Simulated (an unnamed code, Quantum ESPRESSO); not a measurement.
## Quantum ESPRESSO and the unnamed code on the carriers of LaP (invented, zincblende type)

Aim: do two plane-wave programs agree on the gap, masses and deformation potentials of LaP (invented, zincblende type)?

Main program and level: Quantum ESPRESSO 7.5 and the unnamed code; DFT PBE, scalar-relativistic, plane waves, SSSP efficiency pseudopotentials, in the first sound run; inputs show where later runs differ.

### Step 1. Starting point

Symmetry: F-43m, No. 216, cubic system. The conventional cell has a = 6.628 Å, b = 6.628 Å, c = 6.628 Å, α = 90.00°, β = 90.00°, γ = 90.00°. Nearest to La lie 4 P at 2.87 Å. P has 4 La at 2.87 Å nearest. Farther neighbours are not listed.

### Step 2. Ground state, Quantum ESPRESSO

The self-consistent density of the unstrained cell, on which its band runs build.

Input file scf.in:

```
&control
   calculation = 'scf'
   prefix = 'x'
   outdir = './tmp'
   pseudo_dir = './pseudo'
   tprnfor = .true.
   tstress = .true.
/
&system
   ibrav = 0
   nat = 2
   ntyp = 2
   ecutwfc = 45.0
   ecutrho = 360.0
   occupations = 'fixed'
   nbnd = 10
/
&electrons
   conv_thr = 1.0d-12
   mixing_beta = 0.7
   electron_maxstep = 100
/
ATOMIC_SPECIES
 La    138.9055  La.upf
 P      30.9738  P.upf
CELL_PARAMETERS angstrom
     0.000000000    3.314204401    3.314204401
     3.314204401    0.000000000    3.314204401
     3.314204401    3.314204401    0.000000000
ATOMIC_POSITIONS crystal
 La     0.000000000   0.000000000   0.000000000
 P      0.250000000   0.250000000   0.250000000
K_POINTS automatic
 6 6 6 0 0 0
```

Started as:

```console
$ OMP_NUM_THREADS=1 mpirun -n 4 pw.x -nk 4 -in scf.in > scf.out
```

The program printed:

```text
Program PWSCF v.7.5

     This program is part of the open-source Quantum ESPRESSO suite
     for quantum simulation of materials; please cite
         "P. Giannozzi et al., J. Phys.:Condens. Matter 21 395502 (2009);
         "P. Giannozzi et al., J. Phys.:Condens. Matter 29 465901 (2017);
         "P. Giannozzi et al., J. Chem. Phys. 152 154105 (2020);
     in publications or presentations arising from this work. More details at

     file La.upf: wavefunction(s)  6S 0P 5D 0D 4F 0F renormalized
     Message from routine setup:
     using ibrav=0 with symmetry is DISCOURAGED, use correct ibrav instead

     G-vector sticks info
     --------------------
     sticks:   dense  smooth     PW     G-vecs:    dense   smooth      PW
     Sum        1945     967    295                56833    19987    3287

     Using Slab Decomposition

     bravais-lattice index     =            0
     lattice parameter (alat)  =       8.8571  a.u.
     unit-cell volume          =     491.3200 (a.u.)^3
     number of atoms/cell      =            2
     number of atomic types    =            2
     number of electrons       =        16.00
     number of Kohn-Sham states=           10
     kinetic-energy cutoff     =      45.0000  Ry
     charge density cutoff     =     360.0000  Ry
     scf convergence threshold =      1.0E-12
     mixing beta               =       0.7000
     number of iterations used =            8  plain     mixing
     Exchange-correlation= PBE
                           (   1   4   3   4   0   0   0)

     celldm(1)=   8.857133  celldm(2)=   0.000000  celldm(3)=   0.000000
     celldm(4)=   0.000000  celldm(5)=   0.000000  celldm(6)=   0.000000

     crystal axes: (cart. coord. in units of alat)
               a(1) = (   0.000000   0.707107   0.707107 )
               a(2) = (   0.707107   0.000000   0.707107 )
               a(3) = (   0.707107   0.707107   0.000000 )

     reciprocal axes: (cart. coord. in units 2 pi/alat)
               b(1) = ( -0.707107  0.707107  0.707107 )
               b(2) = (  0.707107 -0.707107  0.707107 )
               b(3) = (  0.707107  0.707107 -0.707107 )

     PseudoPot. # 1 for La read from file:
     ./pseudo/La.upf
     Pseudo is Projector augmented-wave + core cor, Zval = 11.0
     Shape of augmentation charge: BESSEL
     Using radial grid of 1101 points,  8 beta functions with:
                l(1) =   0
                l(2) =   0
                l(3) =   1
                l(4) =   1
                l(5) =   2
                l(6) =   2
                l(7) =   3
                l(8) =   3
     Q(r) pseudized with 0 coefficients

     PseudoPot. # 2 for P  read from file:
     ./pseudo/P.upf
     Pseudo is Ultrasoft + core correction, Zval =  5.0
     Using radial grid of 1147 points,  6 beta functions with:
                l(1) =   0
                l(2) =   0
                l(3) =   1
                l(4) =   1
                l(5) =   2
                l(6) =   2
     Q(r) pseudized with 0 coefficients

     atomic species   valence    mass     pseudopotential
     La               11.00   138.90550     La( 1.00)
     P                 5.00    30.97380     P ( 1.00)

     24 Sym. Ops. (no inversion) found

   Cartesian axes

     site n.     atom                  positions (alat units)
         1        La     tau(   1) = (   0.0000000   0.0000000   0.0000000  )
         2        P      tau(   2) = (   0.3535534   0.3535534   0.3535534  )

     number of k points=    16
                       cart. coord. in units 2pi/alat
        k(    1) = (   0.0000000   0.0000000   0.0000000), wk =   0.0092593
        k(    2) = (   0.1178511   0.1178511  -0.1178511), wk =   0.0740741
        k(    3) = (   0.2357023   0.2357023  -0.2357023), wk =   0.0740741
        k(    4) = (  -0.3535534  -0.3535534   0.3535534), wk =   0.0370370
        k(    5) = (   0.2357023   0.0000000  -0.0000000), wk =   0.0555556
        k(    6) = (   0.3535534   0.1178511  -0.1178511), wk =   0.2222222
        k(    7) = (  -0.2357023  -0.4714045   0.4714045), wk =   0.2222222
        k(    8) = (  -0.1178511  -0.3535534   0.3535534), wk =   0.2222222
        k(    9) = (   0.0000000  -0.2357023   0.2357023), wk =   0.1111111
        k(   10) = (   0.4714045   0.0000000  -0.0000000), wk =   0.0555556
        k(   11) = (  -0.1178511  -0.5892557   0.5892557), wk =   0.2222222
        k(   12) = (  -0.0000000  -0.4714045   0.4714045), wk =   0.1111111
        k(   13) = (  -0.7071068   0.0000000   0.0000000), wk =   0.0277778
        k(   14) = (  -0.2357023  -0.4714045   0.7071068), wk =   0.2222222
        k(   15) = (  -0.1178511  -0.3535534   0.5892557), wk =   0.2222222
        k(   16) = (  -0.7071068   0.2357023   0.0000000), wk =   0.1111111

     Dense  grid:    56833 G-vectors     FFT dimensions: (  54,  54,  54)

     Smooth grid:    19987 G-vectors     FFT dimensions: (  40,  40,  40)

     Initial potential from superposition of free atoms

     starting charge      15.9913, renormalised to      16.0000

     negative rho (up, down):  3.651E-05 0.000E+00
     Starting wfcs are   36 randomized atomic wfcs
     Checking if some PAW data can be deallocated...

     per-process dynamical memory:    51.6 Mb

     Self-consistent Calculation

     iteration #  1     ecut=    45.00 Ry     beta= 0.70
     Davidson diagonalization with overlap
     ethr =  1.00E-02,  avg # of iterations =  1.6

     negative rho (up, down):  1.072E-04 0.000E+00

     total energy              =    -472.34194669 Ry
     estimated scf accuracy    <       0.23826970 Ry

     iteration #  2     ecut=    45.00 Ry     beta= 0.70
     Davidson diagonalization with overlap
     ethr =  1.49E-03,  avg # of iterations =  4.8

     negative rho (up, down):  3.279E-05 0.000E+00

     total energy              =    -472.40568166 Ry
     estimated scf accuracy    <       0.14121153 Ry

     iteration #  3     ecut=    45.00 Ry     beta= 0.70
     Davidson diagonalization with overlap
     ethr =  8.83E-04,  avg # of iterations =  2.9

     negative rho (up, down):  3.071E-05 0.000E+00

     total energy              =    -472.41993191 Ry
     estimated scf accuracy    <       0.01256756 Ry

     iteration #  4     ecut=    45.00 Ry     beta= 0.70
     Davidson diagonalization with overlap
     ethr =  7.85E-05,  avg # of iterations =  9.8

     negative rho (up, down):  6.316E-05 0.000E+00

     total energy              =    -472.42739415 Ry
     estimated scf accuracy    <       0.03607646 Ry

     iteration #  5     ecut=    45.00 Ry     beta= 0.70
     Davidson diagonalization with overlap
     ethr =  7.85E-05,  avg # of iterations =  6.4

[...]
total energy              =    -472.44027086 Ry
     estimated scf accuracy    <       0.00001412 Ry

     iteration # 12     ecut=    45.00 Ry     beta= 0.70
     Davidson diagonalization with overlap
     ethr =  8.83E-08,  avg # of iterations =  1.6

     negative rho (up, down):  6.726E-05 0.000E+00

     total energy              =    -472.44025649 Ry
     estimated scf accuracy    <       0.00002212 Ry

     iteration # 13     ecut=    45.00 Ry     beta= 0.70
     Davidson diagonalization with overlap
     ethr =  8.83E-08,  avg # of iterations =  5.8

     negative rho (up, down):  7.069E-05 0.000E+00

     total energy              =    -472.44028062 Ry
     estimated scf accuracy    <       0.00000982 Ry

     iteration # 14     ecut=    45.00 Ry     beta= 0.70
     Davidson diagonalization with overlap
     ethr =  6.14E-08,  avg # of iterations =  4.6

     negative rho (up, down):  7.417E-05 0.000E+00

     total energy              =    -472.44030461 Ry
     estimated scf accuracy    <       0.00006101 Ry

     iteration # 15     ecut=    45.00 Ry     beta= 0.70
     Davidson diagonalization with overlap
     ethr =  6.14E-08,  avg # of iterations =  4.1

     negative rho (up, down):  7.075E-05 0.000E+00

     total energy              =    -472.44029059 Ry
     estimated scf accuracy    <       0.00012906 Ry

     iteration # 16     ecut=    45.00 Ry     beta= 0.70
     Davidson diagonalization with overlap
     ethr =  6.14E-08,  avg # of iterations =  1.6

[...]
total energy              =    -472.44029344 Ry
     estimated scf accuracy    <       0.00009855 Ry

[...]
total energy              =    -472.44026764 Ry
[...]
iteration # 29     ecut=    45.00 Ry     beta= 0.70
     Davidson diagonalization with overlap
     ethr =  5.02E-11,  avg # of iterations =  4.9

[...]
total energy              =    -472.44026764 Ry
     estimated scf accuracy    <          6.7E-10 Ry

     iteration # 30     ecut=    45.00 Ry     beta= 0.70
     Davidson diagonalization with overlap
     ethr =  4.21E-12,  avg # of iterations =  7.0

[...]
total energy              =    -472.44026764 Ry
     estimated scf accuracy    <          3.7E-09 Ry

     iteration # 31     ecut=    45.00 Ry     beta= 0.70
     Davidson diagonalization with overlap
     ethr =  4.21E-12,  avg # of iterations =  4.0

     negative rho (up, down):  8.805E-05 0.000E+00

     total energy              =    -472.44026764 Ry
     estimated scf accuracy    <          6.8E-10 Ry

     iteration # 32     ecut=    45.00 Ry     beta= 0.70
     Davidson diagonalization with overlap
     ethr =  4.21E-12,  avg # of iterations =  1.4

     negative rho (up, down):  8.810E-05 0.000E+00

     total energy              =    -472.44026764 Ry
     estimated scf accuracy    <          3.4E-10 Ry

     iteration # 33     ecut=    45.00 Ry     beta= 0.70
     Davidson diagonalization with overlap
     ethr =  2.11E-12,  avg # of iterations =  4.8

     negative rho (up, down):  8.809E-05 0.000E+00

     total energy              =    -472.44026764 Ry
     estimated scf accuracy    <          2.4E-11 Ry

     iteration # 34     ecut=    45.00 Ry     beta= 0.70
     Davidson diagonalization with overlap
     ethr =  1.48E-13,  avg # of iterations =  4.8

     negative rho (up, down):  8.813E-05 0.000E+00

     total energy              =    -472.44026764 Ry
     estimated scf accuracy    <          3.6E-12 Ry

     iteration # 35     ecut=    45.00 Ry     beta= 0.70
     Davidson diagonalization with overlap
     ethr =  1.00E-13,  avg # of iterations =  4.1

     negative rho (up, down):  8.812E-05 0.000E+00

     total energy              =    -472.44026764 Ry
     estimated scf accuracy    <          5.9E-12 Ry

     iteration # 36     ecut=    45.00 Ry     beta= 0.70
     Davidson diagonalization with overlap
     ethr =  1.00E-13,  avg # of iterations =  1.9

     negative rho (up, down):  8.813E-05 0.000E+00

     End of self-consistent calculation

          k = 0.0000 0.0000 0.0000 (  2445 PWs)   bands (ev):

   -26.1760  -9.8301  -9.8301  -9.8301  -2.6973   4.4589   4.4589   4.4589
     7.4555   8.5537

          k = 0.1179 0.1179-0.1179 (  2535 PWs)   bands (ev):

   -26.1723  -9.9103  -9.8393  -9.8393  -2.5443   4.3132   4.5709   4.5709
     7.8658   8.3859

          k = 0.2357 0.2357-0.2357 (  2497 PWs)   bands (ev):

   -26.1649 -10.0624  -9.8577  -9.8577  -2.2660   4.3729   4.7691   4.7691
     8.1646   8.3257

          k =-0.3536-0.3536 0.3536 (  2512 PWs)   bands (ev):

   -26.1612 -10.1348  -9.8668  -9.8668  -2.1428   4.5930   4.8492   4.8492
     8.1694   8.3942

          k = 0.2357 0.0000-0.0000 (  2541 PWs)   bands (ev):

   -26.1710  -9.9153  -9.8531  -9.8531  -2.4926   4.1372   4.6923   4.6923
     7.8836   8.0723

          k = 0.3536 0.1179-0.1179 (  2514 PWs)   bands (ev):

   -26.1649 -10.0285  -9.8770  -9.8737  -2.2554   4.1019   4.8900   4.9334
     7.7408   8.2800

          k =-0.2357-0.4714 0.4714 (  2496 PWs)   bands (ev):

   -26.1600 -10.1137  -9.9072  -9.8805  -2.0840   4.4482   4.9134   5.0347
     7.8489   8.3233

          k =-0.1179-0.3536 0.3536 (  2497 PWs)   bands (ev):

   -26.1612 -10.0906  -9.9140  -9.8669  -2.1254   4.5310   4.7749   4.9266
     8.0248   8.2069

          k = 0.0000-0.2357 0.2357 (  2511 PWs)   bands (ev):

   -26.1674  -9.9899  -9.8808  -9.8463  -2.3494   4.2498   4.6990   4.7591
     8.1154   8.1245

          k = 0.4714 0.0000-0.0000 (  2494 PWs)   bands (ev):

   -26.1612 -10.0734  -9.8987  -9.8987  -2.1167   3.8427   5.2767   5.2767
     7.2822   8.3722

          k =-0.1179-0.5893 0.5893 (  2500 PWs)   bands (ev):

   -26.1576 -10.1174  -9.9368  -9.9078  -1.9870   3.9973   5.3929   5.4450
     7.3364   8.3108

          k =-0.0000-0.4714 0.4714 (  2512 PWs)   bands (ev):

   -26.1575 -10.0983  -9.9737  -9.8920  -1.9853   4.4182   5.0601   5.2595
     7.3465   8.3129

          k =-0.7071 0.0000 0.0000 (  2498 PWs)   bands (ev):

   -26.1563 -10.1472  -9.9213  -9.9213  -1.9489   3.7922   5.6758   5.6758
     7.3073   8.2850

          k =-0.2357-0.4714 0.7071 (  2492 PWs)   bands (ev):

   -26.1600 -10.0823  -9.9327  -9.8879  -2.0729   4.2189   4.9312   5.2583
     7.6365   8.2329

          k =-0.1179-0.3536 0.5893 (  2494 PWs)   bands (ev):

   -26.1575 -10.1027  -9.9600  -9.9013  -1.9852   4.6167   4.6708   5.4472
     7.3995   8.2705

          k =-0.7071 0.2357 0.0000 (  2520 PWs)   bands (ev):

   -26.1563 -10.1164  -9.9544  -9.9226  -1.9407   4.1893   5.1325   5.6813
     7.2296   8.2508

     highest occupied, lowest unoccupied level (ev):     5.6813    7.2296

!    total energy              =    -472.44026764 Ry
     estimated scf accuracy    <          5.4E-14 Ry

     The total energy is the sum of the following terms:
     one-electron contribution =     -14.42922416 Ry
     hartree contribution      =      13.58141805 Ry
     xc contribution           =     -17.50352084 Ry
     ewald contribution        =     -60.48301470 Ry
     one-center paw contrib.   =    -393.60592598 Ry

     convergence has been achieved in  36 iterations

     negative rho (up, down):  8.813E-05 0.000E+00

     Forces acting on atoms (cartesian axes, Ry/au):

     atom    1 type  1   force =     0.00000000    0.00000000    0.00000000
     atom    2 type  2   force =     0.00000000   -0.00000000    0.00000000

     Total force =     0.000000     Total SCF correction =     0.000000

     Computing stress (Cartesian axis) and pressure

     negative rho (up, down):  8.813E-05 0.000E+00
          total   stress  (Ry/bohr**3)                   (kbar)     P=       -0.05
  -0.00000033  -0.00000000   0.00000000           -0.05       -0.00        0.00
  -0.00000000  -0.00000033   0.00000000           -0.00       -0.05        0.00
   0.00000000   0.00000000  -0.00000033            0.00        0.00       -0.05

     Writing all to output data dir ./tmp/x.save/ :
     XML data file, charge density, pseudopotentials, collected wavefunctions

   JOB DONE.
```

Run time: 28 s. Hardware: 4 MPI ranks of Arm Neoverse V2, shared host; peak memory 0.2 GiB; 1.9 min of CPU time.

Numbers from this step:

- free energy: -6427.8773 eV
- energy per atom: -3213.9387 eV
- volume per atom: 36.40 Å³
- pressure: -0.005 GPa
- gap on the ground-state mesh: 1.548 eV

At this level the gap is 1.55 eV on the k-mesh of the self-consistent run, which can miss the band edges.

(Part 1 of 4 ends here.)

[Launcher and loader lines and one remark on files are left out of these logs.]

[Logs are printed without paths, hosts, clocks, repeated set-up lines and the standing remarks that a program may print on its own settings, such as how far it seeks lower states.]

[Hosts, paths, dates, database ids (printed as entryN), source tags and the programs' standing remarks are cut or masked in the printed files.]
